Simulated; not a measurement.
## I on Mo(110): change of the work function: the clean slab

Plane-wave DFT, PBE, built-in PAW.

input.yaml

```yaml
crystal:
  lattice:
    - [2.2273863607, -1.575, 0.0]
    - [2.2273863607, 1.575, 0.0]
    - [0.0, 0.0, 24.6821590822]
  atoms:
    - { symbol: Mo, position: [0.0, 0.0, 0.3646358477] }
    - { symbol: Mo, position: [0.5, 0.5, 0.4548786159] }
    - { symbol: Mo, position: [0.0, 0.0, 0.5451213841] }
    - { symbol: Mo, position: [0.5, 0.5, 0.6353641523] }
kpoints:
  mp_grid: { grid: [12, 12, 1] }
hamiltonian:
  xc: pbe
scf:
  occupations: { method: fermi_dirac, width: 0.1 }
  convergence: { dr2_threshold: 1.0e-08 }
efield:
  axis: 3
  dipole_correction: true
  ramp_position: 0.97
  ramp_width: 0.06
relax:
  f_tol: 0.02
  max_steps: 60
  constraints: [{ sites: [0, 1] }]
output:
  write_potential: true
  write_density: true
  volumetric_format: npy
```

Run with:

```bash
> dft run input.yaml --threads 4 --pin off --max-ram 12288MiB --backend cpu --events-out ev --progress --plain --runs-dir out
```

Q: Predict the work function upper face, work function lower face and electron's electrostatic potential energy less the Fermi level against z.

In the vacuum the potential turns flat, and its height over the Fermi level, 4.70 eV, is the work function of the face beside that plateau.

Forces are held to the 4 operations that the run works with; a distortion that breaks them can't arise in this run.

Relaxation path:

```csv
step,energy less that of the first step (eV),largest force component (eV/Å)
1,0.0000,0.6071
2,0.0156,0.8030
3,-0.0210,0.1718
4,-0.0224,0.0062
```

Relaxation step 2 was tried and not accepted.

The atoms that moved most (Å):

```csv
atom,dx,dy,dz,length
Mo4,0.000,0.000,-0.059,0.059
Mo3,0.000,0.000,0.022,0.022
```

Final coordinates:

```xyz
4
Lattice="2.2274 -1.5750 0.0000 2.2274 1.5750 0.0000 0.0000 0.0000 24.6822" Properties=species:S:1:pos:R:3
Mo    0.0000    0.0000    9.0000
Mo    2.2274    0.0000   11.2274
Mo    0.0000    0.0000   13.4770
Mo    2.2274    0.0000   15.6232
```

This step gave:

```yaml
work_function_upper_face: 4.598 eV
work_function_lower_face: 4.696 eV
dipole_along_the_normal: 0.003789 e·Å
step_between_the_vacuum_levels: -0.09771 eV
```

Running mean over 2.227 Å of the planar mean; the ramp of the sawtooth is left out. Table of electron's electrostatic potential energy less the Fermi level by z:

| z (Å) | electron's electrostatic potential energy less the Fermi level (eV) |
| --- | --- |
| 3.5 | 4.70 |
| 4.0 | 4.69 |
| 4.5 | 4.69 |
| 5.0 | 4.68 |
| 5.5 | 4.65 |
| 6.0 | 4.55 |
| 6.5 | 4.23 |
| 7.0 | 3.21 |
| 7.5 | -0.134 |
| 8.0 | -5.98 |
| 8.5 | -10.8 |
| 9.0 | -12.4 |
| 9.5 | -12.6 |
| 10.0 | -12.7 |
| 10.5 | -12.8 |
| 11.0 | -12.9 |
| 11.5 | -12.9 |
| 12.0 | -12.7 |
| 12.5 | -12.7 |
| 13.0 | -12.8 |
| 13.5 | -13.0 |
| 14.0 | -13.4 |
| 14.5 | -13.7 |
| 15.0 | -13.3 |
| 15.5 | -12.7 |
| 16.0 | -11.5 |
| 16.5 | -7.48 |
| 17.0 | -1.49 |
| 17.5 | 2.59 |
| 18.0 | 3.99 |
| 18.5 | 4.41 |
| 19.0 | 4.54 |
| 19.5 | 4.58 |
| 20.0 | 4.59 |
| 20.5 | 4.60 |
| 21.0 | 4.60 |
| 21.5 | 4.60 |

Measured cost of this study's runs, whether or not they are used above, all on 4 threads of Arm Neoverse V1, shared host:

| run | level | formula | atoms | k-mesh | cutoff | wall time |
| --- | --- | --- | --- | --- | --- | --- |
| relaxation of atoms | PBE | Mo | 4 | 12×12×1 | 420 eV | 26 s |
| relaxation of atoms | PBE | Mo36I | 37 | 4×4×1 | 420 eV | 20 min |
| relaxation of atoms and DOS | PBE | Mo16I | 17 | 6×6×1 | 420 eV | 5.9 min |
| relaxation of atoms and DOS | PBE | Mo8I | 18 | 6×6×1 | 420 eV | 5.9 min |
| relaxation of atoms | PBE | Mo4I | 5 | 12×12×1 | 420 eV | 88 s |
| SCF | PBE | Mo16I | 17 | 6×6×1 | 1800 eV | 9.2 min |
| SCF | RPBE | Mo16I | 17 | 6×6×1 | 420 eV | 75 s |
| SCF | LDA | Mo16I | 17 | 6×6×1 | 420 eV | 74 s |
| relaxation of atoms (altered settings) | PBE | Mo4I | 5 | 12×12×1 | 250 eV | 61 s |

[Logs are printed without paths, hosts, clocks, repeated set-up lines and the standing remarks that a program may print on its own settings, such as how far it seeks lower states.]

[Hosts, paths, dates, database ids (printed as entryN), source tags and the programs' standing remarks are cut or masked in the printed files.]

[Maps of the electrostatic potential energy from the program leave out the sawtooth potential of an applied field or a dipole correction, so their vacuum need not be flat; planar profiles and work functions include it.]
